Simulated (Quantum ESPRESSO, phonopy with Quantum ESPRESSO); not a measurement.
# TlOs (Pm-3m): linear response and finite displacements, part 2 of 4

Wanted: force constants of TlOs (Pm-3m) by two methods.

Quantum ESPRESSO 7.5; DFT LDA, scalar-relativistic, plane waves, JTH PAW pseudopotentials.

So far. Step 4 (Relaxing the cell and atoms): Little changed from the start: no atom moved by 0.005 Å and no cell edge by 0.1 %. Step 5 (Self-consistent run for the response): The cell stands at -0.12 GPa, close enough for phonons. The relaxed cell has a = 3.240 Å (conventional setting).

The structure was built from a prototype and need not be the compound's stable phase.

### 6. Phonons on a q mesh

Linear response treats each wavevector in the unit cell, with no supercell; the 2×2×2 mesh fixes the range of the force constants to be had.

ph.in

```
phonons
 &inputph
    prefix='x',
    outdir='./tmp',
    fildyn='x.dyn',
    tr2_ph=1.0d-18,
    alpha_mix(1)=0.4,
    nmix_ph=8,
    ldisp=.true.,
    nq1=2,
    nq2=2,
    nq3=2,
 /
```

Launch:

```console
OMP_NUM_THREADS=1 mpirun -n 4 ph.x -nk 4 -in ph.in > ph.out
```

The log of the run:

```text
[banners, grids, parts of the stress and lines that vanish by symmetry left out]
[banner, memory and clock lines left out]
Program PHONON v.7.5

     ./tmp/x.save/

     file Os.upf: wavefunction(s)  6S 0S 0P 0P 5D 0D renormalized
     file Tl.upf: wavefunction(s)  0S 6P 0P 5D 0D renormalized

     IMPORTANT: XC functional enforced from input :
     Exchange-correlation= PW
                           (   1   4   0   0   0   0   0)
     Any further DFT definition will be discarded
     Please, verify this is what you really want

     G-vector sticks info

     Reading collected, re-writing distributed wavefunctions in ./tmp/

     Dynamical matrices for ( 2, 2, 2)  uniform grid of q-points
     (   4 q-points):
       N         xq(1)         xq(2)         xq(3)
       1   0.000000000   0.000000000   0.000000000
       2   0.000000000   0.000000000  -0.500000000
       3   0.000000000  -0.500000000  -0.500000000
       4  -0.500000000  -0.500000000  -0.500000000

     Number and degeneracy of irreps per q-point
       N         xq(1)         xq(2)         xq(3)   N irreps
       1   0.000000000   0.000000000   0.000000000       2
        3   3
       2   0.000000000   0.000000000  -0.500000000       4
        1   2   1   2
       3   0.000000000  -0.500000000  -0.500000000       4
        1   1   2   2
       4  -0.500000000  -0.500000000  -0.500000000       2
        3   3

     Calculation of q =    0.0000000   0.0000000   0.0000000

     phonons

     bravais-lattice index     =            1
     lattice parameter (alat)  =       6.1236  a.u.
     unit-cell volume          =     229.6201 (a.u.)^3
     number of atoms/cell      =            2
     number of atomic types    =            2
     kinetic-energy cut-off    =      40.0000  Ry
     charge density cut-off    =     200.0000  Ry
     convergence threshold     =      1.0E-18
     beta                      =       0.4000
     number of iterations used =            8
     Exchange-correlation= PW
                           (   1   4   0   0   0   0   0)

     celldm(1)=    6.12355  celldm(2)=    0.00000  celldm(3)=    0.00000
     celldm(4)=    0.00000  celldm(5)=    0.00000  celldm(6)=    0.00000

     crystal axes: (cart. coord. in units of alat)
               a(1) = (  1.0000  0.0000  0.0000 )
               a(2) = (  0.0000  1.0000  0.0000 )
               a(3) = (  0.0000  0.0000  1.0000 )

     reciprocal axes: (cart. coord. in units 2 pi/alat)
               b(1) = (  1.0000  0.0000  0.0000 )
               b(2) = (  0.0000  1.0000  0.0000 )
               b(3) = (  0.0000  0.0000  1.0000 )

     Atoms inside the unit cell:

     Cartesian axes

     site n.  atom      mass           positions (alat units)
        1  Os    190.2300   tau(    1) = (    0.00000    0.00000    0.00000  )
        2  Tl    204.3800   tau(    2) = (    0.50000    0.50000    0.50000  )

     Computing dynamical matrix for
                    q = (   0.0000000   0.0000000   0.0000000 )

     49 Sym.Ops. (with q -> -q+G )

     G cutoff =  189.9664  (  11019 G-vectors)     FFT grid: ( 27, 27, 27)
     G cutoff =  151.9732  (   7809 G-vectors)  smooth grid: ( 25, 25, 25)

     number of k points=    56  Marzari-Vanderbilt smearing, width (Ry)=  0.0200

     PseudoPot. # 1 for Os read from file:
     ./pseudo/Os.upf
     Pseudo is Projector augmented-wave + core cor, Zval =  8.0
     Shape of augmentation charge: SINC**2
     Using radial grid of 1124 points,  6 beta functions with:
                l(1) =   0
                l(2) =   0
                l(3) =   1
                l(4) =   1
                l(5) =   2
                l(6) =   2
     Q(r) pseudized with 0 coefficients

     PseudoPot. # 2 for Tl read from file:
     ./pseudo/Tl.upf
     Pseudo is Projector augmented-wave + core cor, Zval = 13.0
     Shape of augmentation charge: BESSEL
     Using radial grid of 1129 points,  6 beta functions with:
                l(1) =   0
                l(2) =   0
                l(3) =   1
                l(4) =   1
                l(5) =   2
                l(6) =   2
     Q(r) pseudized with 0 coefficients

     Mode symmetry, O_h (m-3m)  point group:

     Atomic displacements:
     There are    2 irreducible representations

     Representation     1      3 modes -  To be done

     Representation     2      3 modes -  To be done

     Alpha used in Ewald sum =   1.9000

     Representation #   1 modes #   1   2   3

     Self-consistent Calculation
      iter #   1   av.it.:   9.6
      thresh= 1.000E-02 alpha_mix =  0.400 |ddv_scf|^2 =  1.102E-05
      iter #   2   av.it.:  14.0
      thresh= 3.320E-04 alpha_mix =  0.400 |ddv_scf|^2 =  3.985E-07
      iter #   3   av.it.:  14.0
      thresh= 6.313E-05 alpha_mix =  0.400 |ddv_scf|^2 =  6.780E-08
      iter #   4   av.it.:  14.0
      thresh= 2.604E-05 alpha_mix =  0.400 |ddv_scf|^2 =  1.386E-08
      iter #   5   av.it.:  13.4
      thresh= 1.177E-05 alpha_mix =  0.400 |ddv_scf|^2 =  3.052E-11
      iter #   6   av.it.:  14.2
      thresh= 5.525E-07 alpha_mix =  0.400 |ddv_scf|^2 =  5.891E-12
      iter #   7   av.it.:  14.3
      thresh= 2.427E-07 alpha_mix =  0.400 |ddv_scf|^2 =  2.869E-14
      iter #   8   av.it.:  14.9
      thresh= 1.694E-08 alpha_mix =  0.400 |ddv_scf|^2 =  5.285E-17
      iter #   9   av.it.:  14.8
      thresh= 7.270E-10 alpha_mix =  0.400 |ddv_scf|^2 =  4.148E-18
      iter #  10   av.it.:  14.0
      thresh= 2.037E-10 alpha_mix =  0.400 |ddv_scf|^2 =  9.883E-21

     End of self-consistent calculation

     Convergence has been achieved

     Representation #   2 modes #   4   5   6

     Self-consistent Calculation
      iter #   1   av.it.:   7.8
      thresh= 1.000E-02 alpha_mix =  0.400 |ddv_scf|^2 =  1.012E-06
      iter #   2   av.it.:  13.9
      thresh= 1.006E-04 alpha_mix =  0.400 |ddv_scf|^2 =  5.077E-08
      iter #   3   av.it.:  14.1
      thresh= 2.253E-05 alpha_mix =  0.400 |ddv_scf|^2 =  1.445E-09
      iter #   4   av.it.:  14.8
      thresh= 3.801E-06 alpha_mix =  0.400 |ddv_scf|^2 =  3.086E-11
[...]
End of self-consistent calculation

     Convergence has been achieved

     Number of q in the star =    1
     List of q in the star:
          1   0.000000000   0.000000000   0.000000000

     Diagonalizing the dynamical matrix

     q = (    0.000000000   0.000000000   0.000000000 )

 **************************************************************************
     freq (    1) =      -0.007120 [THz] =      -0.237482 [cm-1]
     freq (    2) =      -0.007120 [THz] =      -0.237482 [cm-1]
     freq (    3) =      -0.007120 [THz] =      -0.237482 [cm-1]
     freq (    4) =       4.641398 [THz] =     154.820381 [cm-1]
     freq (    5) =       4.641398 [THz] =     154.820381 [cm-1]
     freq (    6) =       4.641398 [THz] =     154.820381 [cm-1]
 **************************************************************************

     Mode symmetry, O_h (m-3m)  point group:

     freq (   1-   3) =         -0.2  [cm-1]   --> T_1u G_15  G_4- I
     freq (   4-   6) =        154.8  [cm-1]   --> T_1u G_15  G_4- I

     Calculation of q =    0.0000000   0.0000000  -0.5000000
     [... set-up and bands at k+q left out ...]

     Mode symmetry, D_4h(4/mmm) point group:

     Atomic displacements:
     There are    4 irreducible representations

     Representation     1      1 modes -  To be done

     Representation     2      2 modes -  To be done

     Representation     3      1 modes -  To be done

     Representation     4      2 modes -  To be done

     Message from routine init_vloc:
     Interpolation table for Vloc re-allocated

     Alpha used in Ewald sum =   1.9000

     Representation #   1 mode #   1

     Self-consistent Calculation

[...]
End of self-consistent calculation

     Convergence has been achieved

     Representation #   2 modes #   2   3

     Self-consistent Calculation

[...]
End of self-consistent calculation

     Convergence has been achieved

     Representation #   3 mode #   4

     Self-consistent Calculation

[...]
End of self-consistent calculation

     Convergence has been achieved

     Representation #   4 modes #   5   6

     Self-consistent Calculation

[...]
End of self-consistent calculation

     Convergence has been achieved

     Number of q in the star =    3
     List of q in the star:
          1   0.000000000   0.000000000  -0.500000000
          2   0.000000000  -0.500000000   0.000000000
          3  -0.500000000   0.000000000   0.000000000

     Diagonalizing the dynamical matrix

     q = (    0.000000000   0.000000000  -0.500000000 )

 **************************************************************************
     freq (    1) =       1.094997 [THz] =      36.525158 [cm-1]
     freq (    2) =       1.094997 [THz] =      36.525158 [cm-1]
     freq (    3) =       3.200493 [THz] =     106.756939 [cm-1]
     freq (    4) =       3.200493 [THz] =     106.756939 [cm-1]
     freq (    5) =       3.219408 [THz] =     107.387903 [cm-1]
     freq (    6) =       4.646289 [THz] =     154.983525 [cm-1]
 **************************************************************************

     Mode symmetry, D_4h(4/mmm) point group:

     freq (   1-   2) =         36.5  [cm-1]   --> E_u  X_5' M_5'
     freq (   3-   4) =        106.8  [cm-1]   --> E_g  X_5  M_5
     freq (   5-   5) =        107.4  [cm-1]   --> A_2u X_4' M_4'
     freq (   6-   6) =        155.0  [cm-1]   --> A_1g X_1  M_1

     Calculation of q =    0.0000000  -0.5000000  -0.5000000
     [... set-up and bands at k+q left out ...]

     Mode symmetry, D_4h(4/mmm) point group:

     Atomic displacements:
     There are    4 irreducible representations

     Representation     1      1 modes -  To be done

     Representation     2      1 modes -  To be done

     Representation     3      2 modes -  To be done

     Representation     4      2 modes -  To be done

     Alpha used in Ewald sum =   1.9000

     Representation #   1 mode #   1

     Self-consistent Calculation

[...]
End of self-consistent calculation

     Convergence has been achieved

     Representation #   2 mode #   2

     Self-consistent Calculation

[...]
End of self-consistent calculation

     Convergence has been achieved

     Representation #   3 modes #   3   4

     Self-consistent Calculation

[...]
End of self-consistent calculation

     Convergence has been achieved

     Representation #   4 modes #   5   6

     Self-consistent Calculation

[...]
End of self-consistent calculation

     Convergence has been achieved

     Number of q in the star =    3
     List of q in the star:
          1   0.000000000  -0.500000000  -0.500000000
          2  -0.500000000  -0.500000000   0.000000000
          3  -0.500000000   0.000000000  -0.500000000

     Diagonalizing the dynamical matrix

     q = (    0.000000000  -0.500000000  -0.500000000 )

 **************************************************************************
     freq (    1) =       0.192760 [THz] =       6.429779 [cm-1]
     freq (    2) =       0.192760 [THz] =       6.429779 [cm-1]
     freq (    3) =       2.397052 [THz] =      79.957050 [cm-1]
     freq (    4) =       2.950090 [THz] =      98.404418 [cm-1]
     freq (    5) =       5.269319 [THz] =     175.765568 [cm-1]
     freq (    6) =       5.269319 [THz] =     175.765568 [cm-1]
 **************************************************************************

     Mode symmetry, D_4h(4/mmm) point group:

     freq (   1-   2) =          6.4  [cm-1]   --> E_u  X_5' M_5'
     freq (   3-   3) =         80.0  [cm-1]   --> A_2u X_4' M_4'
     freq (   4-   4) =         98.4  [cm-1]   --> B_1u X_2' M_2'
     freq (   5-   6) =        175.8  [cm-1]   --> E_u  X_5' M_5'

     Calculation of q =   -0.5000000  -0.5000000  -0.5000000
     [... set-up and bands at k+q left out ...]

     Mode symmetry, O_h (m-3m)  point group:

     Atomic displacements:
     There are    2 irreducible representations

     Representation     1      3 modes -  To be done

     Representation     2      3 modes -  To be done

     Alpha used in Ewald sum =   1.9000

     Representation #   1 modes #   1   2   3

     Self-consistent Calculation

[...]
End of self-consistent calculation

     Convergence has been achieved

     Representation #   2 modes #   4   5   6

     Self-consistent Calculation

[...]
iter #   2   av.it.:  11.8
      thresh= 1.984E-04 alpha_mix =  0.400 |ddv_scf|^2 =  3.112E-08

      iter #   3   av.it.:  13.0
      thresh= 1.764E-05 alpha_mix =  0.400 |ddv_scf|^2 =  3.685E-10

      iter #   4   av.it.:  13.9
      thresh= 1.920E-06 alpha_mix =  0.400 |ddv_scf|^2 =  4.041E-12

      iter #   5   av.it.:  12.0
      thresh= 2.010E-07 alpha_mix =  0.400 |ddv_scf|^2 =  8.379E-13

      iter #   6   av.it.:  13.1
      thresh= 9.154E-08 alpha_mix =  0.400 |ddv_scf|^2 =  7.282E-16

      iter #   7   av.it.:  14.0
      thresh= 2.699E-09 alpha_mix =  0.400 |ddv_scf|^2 =  3.330E-17

      iter #   8   av.it.:  13.1
      thresh= 5.771E-10 alpha_mix =  0.400 |ddv_scf|^2 =  5.365E-19

     End of self-consistent calculation

     Convergence has been achieved

     Number of q in the star =    1
     List of q in the star:
          1  -0.500000000  -0.500000000  -0.500000000

     Diagonalizing the dynamical matrix

     q = (   -0.500000000  -0.500000000  -0.500000000 )

 **************************************************************************
     freq (    1) =      -0.835438 [THz] =     -27.867200 [cm-1]
     freq (    2) =      -0.835438 [THz] =     -27.867200 [cm-1]
     freq (    3) =      -0.835438 [THz] =     -27.867200 [cm-1]
     freq (    4) =       4.332686 [THz] =     144.522862 [cm-1]
     freq (    5) =       4.332686 [THz] =     144.522862 [cm-1]
     freq (    6) =       4.332686 [THz] =     144.522862 [cm-1]
 **************************************************************************

     Mode symmetry, O_h (m-3m)  point group:

     freq (   1-   3) =        -27.9  [cm-1]   --> T_1u G_15  G_4-
     freq (   4-   6) =        144.5  [cm-1]   --> T_2g G_25' G_5+


[key lines of the parts left out:]
the Fermi energy is    16.0377 ev
```

Run time: 4.9 min. Hardware: 4 MPI ranks of Arm Neoverse V2, shared host; 20 min of CPU time.

Numbers from this step:

```yaml
largest_acoustic_frequency_at_the_zone_centre_before_the_sum_rule: -0.24 cm⁻¹
highest_optical_zone_centre_mode_no_lo_to_term: 154.8 cm⁻¹
lowest_optical_zone_centre_mode: 154.8 cm⁻¹
lowest_mode_on_the_q_mesh_acoustic_ones_at_the_zone_centre_apart: -27.87 cm⁻¹
```

Frequencies (cm⁻¹) at each irreducible wavevector; negative means imaginary. Frequencies by wavevector:

| q (fractions) | star | mode 1 | mode 2 | mode 3 | mode 4 | mode 5 | mode 6 |
| --- | --- | --- | --- | --- | --- | --- | --- |
| 0 0 0 | 1 | -0.24 | -0.24 | -0.24 | 154.8 | 154.8 | 154.8 |
| 0 0 -0.5 | 3 | 36.53 | 36.53 | 106.8 | 106.8 | 107.4 | 155 |
| 0 -0.5 -0.5 | 3 | 6.43 | 6.43 | 79.96 | 98.4 | 175.8 | 175.8 |
| -0.5 -0.5 -0.5 | 1 | -27.87 | -27.87 | -27.87 | 144.5 | 144.5 | 144.5 |

The acoustic modes at Γ come out as far as 0.2 cm⁻¹ from zero, where they should vanish, a small numerical error.

### 7. Force constants in real space

The dynamical matrices of the mesh are Fourier-transformed to force constants in real space.

q2r.in

```
 &input
    fildyn='x.dyn',
    zasr='simple',
    flfrc='x.fc',
 /
```

Launch:

```console
q2r.x < q2r.in > q2r.out
```

The log of the run:

```text
[banners, grids, parts of the stress and lines that vanish by symmetry left out]
[banner, memory and clock lines left out]
Program Q2R v.7.5

  reading grid info from file x.dyn0

  reading force constants from file x.dyn1
  Dielectric Tensor not found
  nqs=            1
 q=   0.00000000  0.00000000  0.00000000
  reading force constants from file x.dyn2
  nqs=            3
 q=   0.00000000  0.00000000 -0.50000000
[...]
reading force constants from file x.dyn3
  nqs=            3
[...]
q=  -0.50000000  0.00000000 -0.50000000
  reading force constants from file x.dyn4
  nqs=            1
 q=  -0.50000000 -0.50000000 -0.50000000

      q-space grid ok, #points =    8

      fft-check success (sum of imaginary terms < 10^-12)
```

The job ended after 0.47 s (1 thread).

### 8. Interpolated phonon bands

From the force constants any wavevector is cheap; points of the mesh come back as solved, but for the sum rule and, in polar crystals, the LO-TO term at Γ; the rest is interpolation.

matdyn.in

```
 &input
    asr='simple',
    flfrc='x.fc',
    flfrq='x.freq',
    flvec='x.modes',
    q_in_band_form=.true.,
    q_in_cryst_coord=.true.,
 /
8
  0.0000000   0.0000000   0.0000000  12  ! GAMMA
  0.0000000   0.5000000   0.0000000  12  ! X
  0.5000000   0.5000000   0.0000000  12  ! M
  0.0000000   0.0000000   0.0000000  12  ! GAMMA
  0.5000000   0.5000000   0.5000000  12  ! R
  0.0000000   0.5000000   0.0000000   1  ! X
  0.5000000   0.5000000   0.5000000  12  ! R
  0.5000000   0.5000000   0.0000000   1  ! M
```

Launch:

```console
matdyn.x -in matdyn.in > matdyn.out
```

The log of the run:

```text
[banner, memory and clock lines left out]
Program MATDYN v.7.5

 mass for atomic type   1 not given; uses mass from file x.fc
 mass for atomic type   2 not given; uses mass from file x.fc
     Message from routine matdyn:
     Z* not found in file x.fc, TO-LO splitting at q=0 will be absent!
     Message from routine matdyn:
     Z* not found in file x.fc, TO-LO splitting at q=0 will be absent!

Note: The following floating-point exceptions are signalling: IEEE_UNDERFLOW_FLAG
```

It took 0.47 s on 1 thread.

Numbers from this step:

- lowest frequency on the path: -34.22 cm⁻¹

Matdyn.x, sum rule simple. The phonon branches at the labelled points (cm⁻¹):

| point | branch 1 | branch 2 | branch 3 | branch 4 | branch 5 | branch 6 |
| --- | --- | --- | --- | --- | --- | --- |
| Γ | 0 | 0 | 0 | 155 | 155 | 155 |
| halfway | 20 | 20 | 77 | 134 | 134 | 154 |
| X | 36 | 36 | 107 | 107 | 107 | 155 |
| halfway | 31 | 53 | 62 | 103 | 155 | 165 |
| M | 6 | 6 | 80 | 98 | 176 | 176 |
| halfway | -32 | 40 | 94 | 122 | 130 | 164 |
| Γ | 0 | 0 | 0 | 155 | 155 | 155 |
| halfway | 30 | 30 | 61 | 139 | 148 | 148 |
| R | -28 | -28 | -28 | 144 | 144 | 144 |
| halfway | -23 | 28 | 67 | 125 | 151 | 162 |
| X | 36 | 36 | 107 | 107 | 107 | 155 |
| jump to R | -28 | -28 | -28 | 144 | 144 | 144 |
| halfway | -14 | -14 | 53 | 124 | 160 | 160 |
| M | 6 | 6 | 80 | 98 | 176 | 176 |

The phonon branches as a text plot (rows in cm⁻¹):

```
    171 |           ********                                  ***
    163 |          ***    * ***                    ****      *
    154 |**********        *   ********   **     ****  ***  *
    145 |  *       *        *  **   *  ***********   **   **
    136 |   *     *           *         *        **        *
    128 |    *   *           *       * *           **  *    **
    119 |     *             *         *              ** *
    110 |      ***         *                           ***    *
    101 |     *   *********                                    **
     93 |        *           *        *                 *
     84 |    *    *         * *        *               *
     75 |   *        *****           *                         **
     66 |           *     **   *                   ****       *
     58 |  *       *       *            *         *
     49 |         *       * *       *                 **     *
     40 |       *** *           *        **      *   *  **  *
     31 | *   **   ***   *   *          ** *        *  **
     23 |   **       ** *     *  * *   *    **  *
     14 |* *          **       *                   *  *    *
      5 |**            *        **    *                        **
     -4 |               *        ***                          *
    -12 |                *      *   **            *  *       *
    -21 |                 *   **          *   * **  *      **
    -30 |                  ***             *********      *
         Γ      X      M          Γ            R        X|R     M
```

Lowest modes at the softest wavevector of the mesh; phase exp(i q.(R + tau)). Modes at q = (0.500, 0.500, 0.500), with each element's share of the kinetic energy (negative means imaginary):

| mode | frequency (cm⁻¹) | Os % | Tl % |
| --- | --- | --- | --- |
| 1 | -27.9 | 100 | 0 |
| 2 | -27.9 | 100 | 0 |
| 3 | -27.9 | 100 | 0 |
| 4 | 144.5 | 0 | 100 |
| 5 | 144.5 | 0 | 100 |
| 6 | 144.5 | 0 | 100 |

Displacements in mode 2 (-27.9 cm⁻¹), the largest set to 1, in the home cell:
```
Os1 1.00 0.00 0.00
Tl2 0.00 0.00 0.00
```

Displacements in mode 6 (144.5 cm⁻¹), the largest set to 1, in the home cell (x, y, z of the real part, then of the imaginary part):
```
Os1  0.00  0.00  0.00  0.00  0.00  0.00
Tl2  1.00  0.11 -0.02 -0.01  0.09 -0.08
```

Force constants by pair (phonopy on the run's constants); pairs near half the supercell's span include their periodic images. Pair force constants, by row:

| atom | neighbour | distance (Å) | third of the trace (eV/Å²) | along the pair's line (eV/Å²) |
| --- | --- | --- | --- | --- |
| Os1 | itself | 0 | 4.712 | – |
| Os1 | Tl | 2.806 | -1.086 | -3.752 |
| Os1 | Os | 3.24 | 0.7499 | -0.9559 |
| Os1 | Os | 4.583 | -0.2137 | -0.5498 |
| Os1 | Os | 5.613 | 2.364 | 2.364 |
| Tl2 | itself | 0 | 12.13 | – |
| Tl2 | Os | 2.806 | -1.086 | -3.752 |
| Tl2 | Tl | 3.24 | -0.9734 | -3.861 |
| Tl2 | Tl | 4.583 | 0.0191 | -0.1185 |
| Tl2 | Tl | 5.613 | -0.5867 | -0.5867 |

Mode patterns, pair constants, displacements and means over the zone were worked out by phonopy from the force constants of q2r.x.

The path dips to 34i cm⁻¹.

[end of part 2 of 4]

[Host names and launcher messages were left out of these logs when they were recorded.]

[Logs are printed without paths, hosts, clocks, repeated set-up lines and the standing remarks that a program may print on its own settings, such as how far it seeks lower states.]

[Hosts, paths, dates, database ids (printed as entryN), source tags and the programs' standing remarks are cut or masked in the printed files.]
